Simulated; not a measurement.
# Simulated STM of H-type CrOS, 2 layers, 3R stacking, part 2 of 3

Aim: Tersoff-Hamann images and vacuum spectra of H-type CrOS, 2 layers, 3R stacking.

Plane-wave DFT, r2SCAN-D4, built-in PAW (the session's first sound run).

So far. Step 2 (Relaxation): The lattice constant a goes from 2.842 to 2.815 Å.

**3. Images and spectra**

This step: plane-wave DFT, r2SCAN-D4, built-in PAW; Tersoff-Hamann images.

In the Tersoff-Hamann model the current follows the density of the states between the Fermi level and the bias, at the tip's place. That density is a faint tail, so the mesh is dense, empty bands are added and converged tightly, and narrow windows give the spectrum.

The cell differs from the one that the last finished run ended in (c 47.570 → 25.012 Å).

Input file input.yaml:

```yaml
crystal:
  lattice:
    - [2.8149942965, 0.0, 0.0]
    - [-1.4074971482, 2.4378565723, 0.0]
    - [0.0, 0.0, 25.0119665877]
  atoms:
    - { symbol: S, position: [0.3333333333, 0.6666666667, 0.3398373323] }
    - { symbol: Cr, position: [0.0, 0.0, 0.4014565917] }
    - { symbol: O, position: [0.3333333333, 0.6666666667, 0.4438818302] }
    - { symbol: S, position: [0.6666666667, 0.3333333333, 0.5564102201] }
    - { symbol: Cr, position: [0.3333333333, 0.6666666667, 0.6183889473] }
    - { symbol: O, position: [0.6666666667, 0.3333333333, 0.6601626677] }
kpoints:
  mp_grid: { grid: [24, 24, 1] }
hamiltonian:
  xc: r2scan
  dispersion: d4
scf:
  occupations: { method: fermi_dirac, width: 0.05 }
  convergence: { dr2_threshold: 1.0e-09 }
  n_extra_bands: 13
efield:
  axis: 3
  dipole_correction: true
  ramp_position: 0.97
  ramp_width: 0.06
output:
  band_densities:
    - { e_range: [-1.2, 0] }
    - { e_range: [-2.0, 0] }
    - { e_range: [-2.8, 0] }
    - { e_range: [0, 1.2] }
    - { e_range: [0, 2.0] }
    - { e_range: [0, 2.8] }
    - { e_range: [-3.0, -2.8] }
    - { e_range: [-2.8, -2.6] }
    - { e_range: [-2.6, -2.4] }
    - { e_range: [-2.4, -2.2] }
    - { e_range: [-2.2, -2.0] }
    - { e_range: [-2.0, -1.8] }
    - { e_range: [-1.8, -1.6] }
    - { e_range: [-1.6, -1.4] }
    - { e_range: [-1.4, -1.2] }
    - { e_range: [-1.2, -1.0] }
    - { e_range: [-1.0, -0.8] }
    - { e_range: [-0.8, -0.6] }
    - { e_range: [-0.6, -0.4] }
    - { e_range: [-0.4, -0.2] }
    - { e_range: [-0.2, 0.0] }
    - { e_range: [0.0, 0.2] }
    - { e_range: [0.2, 0.4] }
    - { e_range: [0.4, 0.6] }
    - { e_range: [0.6, 0.8] }
    - { e_range: [0.8, 1.0] }
    - { e_range: [1.0, 1.2] }
    - { e_range: [1.2, 1.4] }
    - { e_range: [1.4, 1.6] }
    - { e_range: [1.6, 1.8] }
    - { e_range: [1.8, 2.0] }
    - { e_range: [2.0, 2.2] }
    - { e_range: [2.2, 2.4] }
    - { e_range: [2.4, 2.6] }
    - { e_range: [2.6, 2.8] }
    - { e_range: [2.8, 3.0] }
  band_residual_tolerance: 0.0001
  dos: { projected: true, e_range: [-5, 4] }
  write_potential: true
  write_density: true
  volumetric_format: npy
```

On the command line:

```console
dft run input.yaml --threads 2 --pin off --max-ram 3072MiB --backend cpu --events-out ev --progress --plain --runs-dir out
```

Numbers of over 12 decimals in the logs are rounded to 6 here.

The log of the run:

```text
[...]
Crystal: 6 atoms, lattice volume = 171.646 Å³
Basis set: ecut = 500 eV, 4303 PW (Γ), exchange–correlation on 96×96×768 points (64 copies of the dense FFT grid, shifted against one another)
Bands: 39, of which v1, the nominal top of the filled ones, is band 26 counted from 1 (25 counted from 0)
Symmetry: 6 space group operations
[...]
k-points: 61 of 576 (time reversal used)
[...]
SCF iter   1: F=—  HF=-9715.925846 eV  |F-HF|=—  |Δ(HF+E_count)|=         —  Δρ=1.64e-2  dr2=6.43e-1  dr2_τ=1.97e-1  ethr=1.77e-3  p=-0.085 e·Å  D=-8.97e-2 V/Å  ΔV_dip=2.24 eV  dr2_dipole=4.98e-2  V_vac-E_F(+/−)=6.55/4.31 eV  ⟨swp⟩=10.3  Hψ=14548  notcnv=0  defer=81
efield: sawtooth ramp at fractional position 0.9700 (set: `efield.ramp_position`, or a place that a band, a saddle search or an elastic batch's reference lends), width 0.0600; the density the first Hamiltonian is built on has a dipole p = -0.085 e·Å; the dipole correction subtracts the counter field D = -8.97e-2 V/Å, which shifts the + side's vacuum level by +2.24 eV against the − side's; the planar-averaged density in the ramp window peaks in size at 2.3e-5 e/Å³
[...]
SCF iter   2: F=—  HF=-9718.060020 eV  |F-HF|=—  |Δ(HF+E_count)|=    2.13e0  Δρ=1.04e-1  dr2=3.21e1  dr2_τ=6.82e-1  ethr=1.24e-3  p=-0.085 e·Å  D=-8.94e-2 V/Å  ΔV_dip=2.24 eV  dr2_dipole=9.19e-1  V_vac-E_F(+/−)=8.77/6.54 eV  ⟨swp⟩=3.8  Hψ=5738  notcnv=0  defer=305  recentre
[...]
SCF iter  19: F=-9715.991402 eV  HF=-9715.991402 eV  |F-HF|=3.46e-11  |Δ(HF+E_count)|=  4.73e-10  Δρ=1.22e-7  dr2=6.28e-11  dr2_τ=1.88e-12  ethr=1.00e-12  p=-0.107 e·Å  D=-1.13e-1 V/Å  ΔV_dip=2.82 eV  dr2_dipole=1.60e-12  V_vac-E_F(+/−)=7.25/4.43 eV  ⟨swp⟩=7.4  Hψ=7597  notcnv=0
SCF 1 converged in 19 iterations: F = -9715.991402 eV  dr2 = 6.28e-11
[...]
SCF converged after 19 iterations
an eigenvalue changed by more than its tolerance at an iteration that met the thresholds in force, so the SCF went on 2 times, its first undamped step at iteration 16: the last check found none over its tolerance
Free energy (F): -9715.991402 eV
[...]
Internal energy: -9715.982461 eV  (E = F + TS)
E sigma→0 (E₀):  -9715.986931 eV
Entropy (-TS):   -0.008941 eV (-1.490 meV/atom)
Fermi energy:    1.465995 eV
Dipole field:    D = -0.112730 V/Å  (p = -0.106933 e·Å, saw-weighted, corrected)
Work function:   Φ+ = 7.2524 eV   Φ− = 4.4328 eV
Levels:          The Fermi level and band energies are counted from a zero that moves with the ramp; work functions are not
[...]
--- Band table (eV; the first three rows and the last of 61) ---
  k-point 0: bands = [... 22 lower, -0.3594, -0.3594, 1.1430, 1.6244, 2.7963, 2.7963, 3.2890, 3.2890, ... 9 higher]
  k-point 1: bands = [... 22 lower, -0.4105, -0.3868, 1.1153, 1.5943, 2.7864, 2.8073, 3.2731, 3.3008, ... 9 higher]
  k-point 2: bands = [... 22 lower, -0.5631, -0.4615, 1.0256, 1.5024, 2.7626, 2.8282, 3.2341, 3.3238, ... 9 higher]
  k-point 60: bands = [... 22 lower, -1.8082, -1.2369, 0.0824, 0.4926, 1.3980, 1.7840, 2.8379, 3.0017, ... 9 higher]
--- Band densities, each state counted as filled ---
  window                                       electrons  max residual (eV)  cut levels
  e_range: [-1.2, 0]                            2.361111             1.8e-6           0
  e_range: [-2, 0]                              4.135417             2.5e-6           0
  e_range: [-2.8, 0]                            7.847222             2.5e-6           0
  e_range: [0, 1.2]                             5.885417             7.0e-6           0
  e_range: [0, 2]                              10.010417             7.2e-6           0
  e_range: [0, 2.8]                            14.118056             8.9e-6           0
  e_range: [-3, -2.8]                           0.479167             2.4e-6           0
  e_range: [-2.8, -2.6]                         1.892361             2.1e-6           0
  e_range: [-2.6, -2.4]                         0.864583             1.3e-6           0
  e_range: [-2.4, -2.2]                         0.631944             8.6e-7           0
  e_range: [-2.2, -2]                           0.322917             2.8e-7           0
  e_range: [-2, -1.8]                           0.152778             2.3e-7           0
  e_range: [-1.8, -1.6]                         0.104167             2.4e-6           0
  e_range: [-1.6, -1.4]                         1.197917             2.5e-6           0
  e_range: [-1.4, -1.2]                         0.319444             1.8e-6           0
  e_range: [-1.2, -1]                           1.052083             1.0e-6           0
  e_range: [-1, -0.8]                           0.673611             1.8e-6           0
  e_range: [-0.8, -0.6]                         0.208333             9.6e-7           0
  e_range: [-0.6, -0.4]                         0.208333             1.1e-6           0
  e_range: [-0.4, -0.2]                         0.107639             9.0e-7           0
  e_range: [-0.2, 0]                            0.111111             9.5e-7           0
  e_range: [0, 0.2]                             0.295139             6.4e-6           0
  e_range: [0.2, 0.4]                           0.381944             1.8e-6           0
  e_range: [0.4, 0.6]                           1.229167             5.6e-6           0
  e_range: [0.6, 0.8]                           1.208333             6.6e-6           0
  e_range: [0.8, 1]                             1.500000             7.0e-6           0
  e_range: [1, 1.2]                             1.270833             6.3e-6           0
  e_range: [1.2, 1.4]                           1.138889             7.2e-6           0
  e_range: [1.4, 1.6]                           0.777778             5.7e-6           0
  e_range: [1.6, 1.8]                           1.250000             6.6e-6           0
  e_range: [1.8, 2]                             0.958333             7.1e-6           0
  e_range: [2, 2.2]                             1.010417             8.9e-6           0
  e_range: [2.2, 2.4]                           0.854167             7.2e-6           0
  e_range: [2.4, 2.6]                           1.694444             7.6e-6           0
  e_range: [2.6, 2.8]                           0.548611             7.4e-6           0
  e_range: [2.8, 3]                             1.631944             3.5e-6           0
```

Elapsed: 28 s, on 2 threads of AMD EPYC 9R45, shared host; peak memory 1.2 GiB.

The column dr2 measures how far the density is from self-consistency, as an energy; F and HF (Harris–Foulkes) agree once it is small.

Numbers from this step:

* energy at zero smearing: -9715.9869 eV
* work function, upper face: 7.252 eV
* work function, lower face: 4.433 eV
* dipole along the normal: -0.1069 e·Å
* decay constant at -1.2 V: 1.517 Å⁻¹
* decay constant at -2 V: 1.517 Å⁻¹
* decay constant at -2.8 V: 1.587 Å⁻¹
* decay constant at +1.2 V: 1.432 Å⁻¹
* decay constant at +2 V: 1.321 Å⁻¹
* decay constant at +2.8 V: 1.345 Å⁻¹
* step between the vacuum levels: 2.820 eV

Tip height over the top atom over a1 and a2. Constant current at the density 4.078e-05 e/Å^3, sample bias -1.2 V.

Ten even steps from '0' (2.25 Å) to '9' (2.66 Å):
```
444444455555555554444444
444444444444444444444444
444443333333333334444444
444433322222223334444454
544332211111122334455555
544332110001123344555655
554321100001123455666666
654321000001234566677766
654321000012345667777776
654321000123456778888877
654321111234567788888877
654321112345678889998887
654322223456788999999887
654332334567889999999887
654333345677899999999877
654333456678899999998876
544444456788999999998876
544444566788999999988766
544445567788999999887765
444445567788899988877655
444445667788888888776654
444455566777888777665554
444445566677777766655444
444445556666666665554444
```
Columns: a1 from 0 to 0.958; rows upwards: a2 from 0 to 0.958.

Tip height over the top atom over a1 and a2. Constant current at the density 3.875e-07 e/Å^3, sample bias -1.2 V.

Ten even steps from '0' (3.953 Å) to '9' (4.041 Å):
```
444444444444444444444444
444444333333333334444444
444433332222223333444455
444333221111122333444555
544332111111112334455555
543321100000112334555555
543321000000123345566665
543211000001123456666666
543211000011234566777766
543211000112345677777776
543211001123456778888776
543211111234567888888876
543221122345678899998876
543322233456788999998876
543333334567889999998876
543333345677899999998776
544334456678899999988766
544444556778899999887765
544445566778899998877665
444445566778888888776655
444455566777888877766555
444555566677777776665555
444555556666666666555554
444445555555555555554444
```
Columns: a1 from 0 to 0.958; rows upwards: a2 from 0 to 0.958.

Tip height over the top atom over a1 and a2. Constant current at the density 6.882e-05 e/Å^3, sample bias -2.8 V.

Ten even steps from '_' (2.21 Å) to '@' (2.68 Å):
```
--------======++++++++++++++++++++======--------
----------==========================------------
------------------------------------------------
====----------::::::::::::::----------==========
======----::::::........::::::----========++++==
++====----::....______....::----====++++++++++++
++++==--::::..________..::::--==++++************
**++==--::..__________..::--==++******######****
**++==--::..________..::--==++****############**
**++==--::..______..::--==++**####%%%%%%%%%%####
**++==--::........::--==++**####%%%%%%%%%%%%####
**++==--::::..::::--==++**##%%%%%%@@@@@@%%%%%%##
**++==--::::::::--==++**##%%%%@@@@@@@@@@@@%%%%##
**++==----::----==++**##%%%%@@@@@@@@@@@@@@%%%%##
**++==--------==++**####%%@@@@@@@@@@@@@@@@%%####
**++==------==++****##%%%%@@@@@@@@@@@@@@%%%%##**
++====----====++**##%%%%@@@@@@@@@@@@@@@@%%%%##**
++==------==++****##%%%%@@@@@@@@@@@@@@%%%%##****
====----====++**####%%%%@@@@@@@@@@@@%%%%####**++
==------====++**####%%%%%%@@@@@@%%%%%%####**++==
--------==++++**####%%%%%%%%%%%%%%%%####**++++==
--------==++++****######%%%%%%######****++++==--
--------====++******############******++====----
--------====++++******************++++====------
```
Columns: a1 from 0 to 0.958; rows upwards: a2 from 0 to 0.958.

Tip height over the top atom over a1 and a2. Constant current at the density 4.872e-07 e/Å^3, sample bias -2.8 V.

Ten even steps from '0' (3.94 Å) to '9' (4.06 Å):
```
333333444444444444333333
333333333333333333333333
333333222222222233333333
433322221111122223334444
433322111001112233344444
443221100000112234445554
443221000000122344555555
543211000001123455666665
543210000001234556677665
543210000012345667777766
543211001123456778888776
543211111234567788888776
543221122345678899998876
543222223456788999998876
543222234567789999998776
543323345567899999998765
443333445678899999988765
433333456678899999887665
433334456778899998877654
433344556778888888776554
333344556677788777665544
333344556667777766655443
333344455566666655544433
333344445555555554444333
```
Columns: a1 from 0 to 0.958; rows upwards: a2 from 0 to 0.958.

Density over a1 and a2. Constant height 4 Å over the top atom, sample bias -2.8 V.

Values in units of 1e-7 e/Å³, 12 rows by 16 columns, each cell a mean:
```
4.6 4.6 4.6 4.7 4.7 4.7 4.7 4.7 4.7 4.7 4.7 4.7 4.7 4.6 4.6 4.6
4.7 4.6 4.6 4.5 4.5 4.4 4.4 4.4 4.4 4.4 4.5 4.6 4.6 4.7 4.7 4.7
4.7 4.6 4.5 4.4 4.3 4.2 4.2 4.2 4.3 4.4 4.5 4.6 4.8 4.8 4.8 4.8
4.8 4.6 4.4 4.3 4.2 4.1 4.1 4.2 4.3 4.5 4.7 4.9 5.0 5.1 5.0 5.0
4.9 4.7 4.4 4.3 4.1 4.1 4.2 4.3 4.6 4.8 5.0 5.2 5.3 5.3 5.2 5.1
4.9 4.7 4.4 4.3 4.2 4.3 4.4 4.6 4.9 5.2 5.4 5.5 5.6 5.6 5.4 5.2
4.9 4.7 4.5 4.4 4.4 4.5 4.7 5.0 5.3 5.5 5.7 5.8 5.8 5.7 5.4 5.2
4.8 4.7 4.5 4.5 4.6 4.8 5.0 5.3 5.6 5.8 5.9 5.9 5.8 5.6 5.4 5.1
4.8 4.6 4.6 4.6 4.8 5.0 5.2 5.5 5.7 5.8 5.9 5.8 5.7 5.5 5.2 5.0
4.7 4.6 4.7 4.7 4.9 5.1 5.3 5.5 5.6 5.7 5.7 5.6 5.4 5.2 5.0 4.9
4.6 4.6 4.7 4.8 4.9 5.1 5.2 5.3 5.4 5.4 5.3 5.3 5.1 5.0 4.8 4.7
4.6 4.6 4.7 4.7 4.8 4.9 5.0 5.0 5.0 5.0 5.0 4.9 4.8 4.8 4.7 4.6
```
Columns: a1 from 0 to 0.958; rows upwards: a2 from 0 to 0.958.

The local density of states 4 A over the top atom by energy, zero at the Fermi level; values in e/(Å³ eV):

| energy (eV) | mean over the cell | over O (atom 6) | over Cr (atom 5) |
| --- | --- | --- | --- |
| -2.90 | 5.2e-8 | 6.3e-8 | 4.5e-8 |
| -2.70 | 3.4e-7 | 5.2e-7 | 2.3e-7 |
| -2.30 | 2.7e-8 | 3.3e-8 | 2.4e-8 |
| -2.10 | 4.7e-9 | 5.0e-9 | 4.5e-9 |
| -1.70 | 3.3e-10 | 4.9e-10 | 2.5e-10 |
| -1.50 | 2.4e-9 | 3.6e-9 | 1.7e-9 |
| -1.30 | 1.1e-9 | 1.3e-9 | 9.1e-10 |
| -0.90 | 1.5e-7 | 2.1e-7 | 9.8e-8 |
| -0.70 | 1.5e-7 | 1.8e-7 | 1.3e-7 |
| -0.50 | 3.5e-7 | 3.9e-7 | 3.3e-7 |
| -0.10 | 5.9e-7 | 6.1e-7 | 5.7e-7 |
| 0.10 | 1.0e-6 | 1.1e-6 | 1.0e-6 |
| 0.50 | 7.9e-9 | 1.2e-8 | 5.3e-9 |
| 0.70 | 1.4e-8 | 2.3e-8 | 9.1e-9 |
| 0.90 | 2.0e-7 | 2.6e-7 | 1.7e-7 |
| 1.30 | 2.4e-7 | 3.1e-7 | 2.0e-7 |
| 1.50 | 3.4e-7 | 3.7e-7 | 3.3e-7 |
| 1.70 | 2.9e-6 | 2.9e-6 | 2.9e-6 |
| 2.10 | 3.2e-6 | 3.3e-6 | 3.0e-6 |
| 2.30 | 1.1e-6 | 1.2e-6 | 1.1e-6 |
| 2.70 | 3.2e-7 | 3.6e-7 | 3.3e-7 |
| 2.90 | 7.2e-7 | 8.8e-7 | 7.5e-7 |

States from 0 to 2 eV. Table of planar mean of the window's density by height over the top atom:

| height over the top atom (Å) | planar mean of the window's density (e/Å³) |
| --- | --- |
| 1.50 | 0.00142 |
| 1.75 | 7.2e-4 |
| 2.00 | 3.7e-4 |
| 2.25 | 1.9e-4 |
| 2.50 | 9.9e-5 |
| 2.75 | 5.1e-5 |
| 3.00 | 2.6e-5 |
| 3.25 | 1.3e-5 |
| 3.50 | 7.0e-6 |
| 3.75 | 3.6e-6 |
| 4.00 | 1.9e-6 |
| 4.25 | 9.6e-7 |
| 4.50 | 5.0e-7 |
| 4.75 | 2.6e-7 |
| 5.00 | 1.3e-7 |
| 5.25 | 6.9e-8 |
| 5.50 | 3.6e-8 |
| 5.75 | 1.9e-8 |
| 6.00 | 9.8e-9 |
| 6.25 | 5.1e-9 |
| 6.50 | 2.7e-9 |
| 6.75 | 1.4e-9 |
| 7.00 | 7.7e-10 |

Projected DOS per atom over height of the atomic layer and energy from the Fermi level. Layers: S Cr O S Cr O from below.

Values in states/eV, 22 rows by 6 columns, each cell a mean:
```
0.00 0.00 0.00 0.00 0.00 0.00
0.00 0.00 0.00 0.01 0.01 0.00
0.01 0.03 0.02 1.80 2.32 0.67
1.74 2.35 0.65 0.38 0.75 0.21
0.35 0.70 0.18 0.39 2.01 0.75
0.39 1.97 0.70 0.32 1.39 0.59
0.26 1.28 0.54 0.63 1.94 0.28
0.59 1.88 0.30 0.61 2.69 0.24
0.70 3.21 0.29 0.11 0.95 0.04
0.09 0.83 0.04 0.00 0.15 0.10
0.00 0.11 0.07 0.01 0.27 0.17
0.01 0.24 0.15 0.04 0.55 0.25
0.02 0.40 0.19 0.20 2.45 0.64
0.21 2.71 0.66 0.02 0.02 0.00
0.00 0.00 0.00 0.26 0.53 0.05
0.19 0.46 0.04 1.22 1.04 0.32
0.99 1.04 0.22 1.89 0.99 1.08
1.85 0.92 1.08 0.64 0.34 0.32
0.82 0.35 0.44 0.35 0.17 0.20
0.51 0.24 0.31 0.37 0.18 0.33
0.36 0.16 0.25 0.53 1.14 2.80
0.55 1.20 2.89 0.42 0.55 0.98
```
Columns: height of the atomic layer (Å) from 8.5 to 16.5 (not evenly spaced); rows upwards: energy from the Fermi level (eV) from -4.97 to 3.92.

Band density in the ca plane at fractional y = 0.667, with atoms of S and O and Cr within 0.2 Å of it.

Values in units of 1e-1 Å⁻³, 5 rows by 16 columns, each cell a mean:
```
0.0 0.0 0.0 0.0 0.0 0.0 0.0 0.2 0.0 0.0 0.0 0.1 0.3 0.2 0.2 0.0
0.0 0.0 0.0 0.0 0.0 0.0 0.0 0.1 0.0 0.0 0.0 0.1 0.5 0.7 0.2 0.0
0.0 0.0 0.0 0.0 0.0 0.0 0.0 0.0 0.6 0.4 0.0 0.1 3.1 5.1 0.3 0.0
0.0 0.0 0.0 0.0 0.0 0.0 0.0 0.0 1.0 0.7 0.0 0.1 5.1 7.7 0.4 0.0
0.0 0.0 0.0 0.0 0.0 0.0 0.0 0.1 0.1 0.1 0.0 0.1 0.8 1.4 0.2 0.0
```
Columns run along c (16.0 Å, from fractional 0.10 to 0.74 of the cell), rows up along a (2.8 Å). Atoms in or near the plane, at fractional coordinates: S at (0.34, 0.33), O at (0.44, 0.33), Cr at (0.62, 0.33).

Band density in the ca plane at fractional y = 0.667, with atoms of S and O and Cr within 0.2 Å of it.

Ten steps, logarithmic in the rise over the least value, from '0' (0.0 Å⁻³) to '9' (1.6 Å⁻³), each cell a mean:
```
00000000000000000000001454110000011112321111
00000000000000000000001454210000011112221111
00000000000000000001112342121100001112453211
00000000000000000011221222444210001123675321
00000000000000000000111014677410000136998531
00000000000000000000011014777410000137998631
00000000000000000011221112444310001124785421
00000000000000000001112342121100001112453211
```
Columns run along c (16.0 Å, from fractional 0.05 to 0.69 of the cell), rows up along a (2.8 Å). Atoms in or near the plane, at fractional coordinates: S at (0.34, 0.33), O at (0.44, 0.33), Cr at (0.62, 0.33).

Band density in the ca plane at fractional y = 0.667, with atoms of S and O and Cr within 0.2 Å of it.

Ten steps, logarithmic in the rise over the least value, from '0' (0.0 Å⁻³) to '9' (2.5 Å⁻³), each cell a mean:
```
00000000000000000001112353110001233343322222
00000000000000000001112353210001234343322222
00000000000000000012332332111001233334443211
00000000000000000013332222343200112334676321
00000000000000000111121003666310001246898521
00000000000000000111121003666310001246998521
00000000000000000023332212344200112235786321
00000000000000000012332332111001223334443211
```
Columns run along c (16.0 Å, from fractional 0.05 to 0.69 of the cell), rows up along a (2.8 Å). Atoms in or near the plane, at fractional coordinates: S at (0.34, 0.33), O at (0.44, 0.33), Cr at (0.62, 0.33).

By hand: a state at energy E under a flat barrier decays with κ = 0.512 √(barrier in eV) Å⁻¹. For the window at +1.2 V the mean barrier is 7.25 − (+0.60) = 6.65 eV, so κ = 1.32 Å⁻¹ for states at the zone centre; the fit gives 1.43 Å⁻¹. It is larger, as for states with momentum along the surface, which decay faster.

Over the biases and setpoints the corrugation runs from 0.020 to 0.47 Å.

[end of part 2 of 3]

[Logs are printed without paths, hosts, clocks, repeated set-up lines and the standing remarks that a program may print on its own settings, such as how far it seeks lower states.]

[Hosts, paths, dates, database ids (printed as entryN), source tags and the programs' standing remarks are cut or masked in the printed files.]
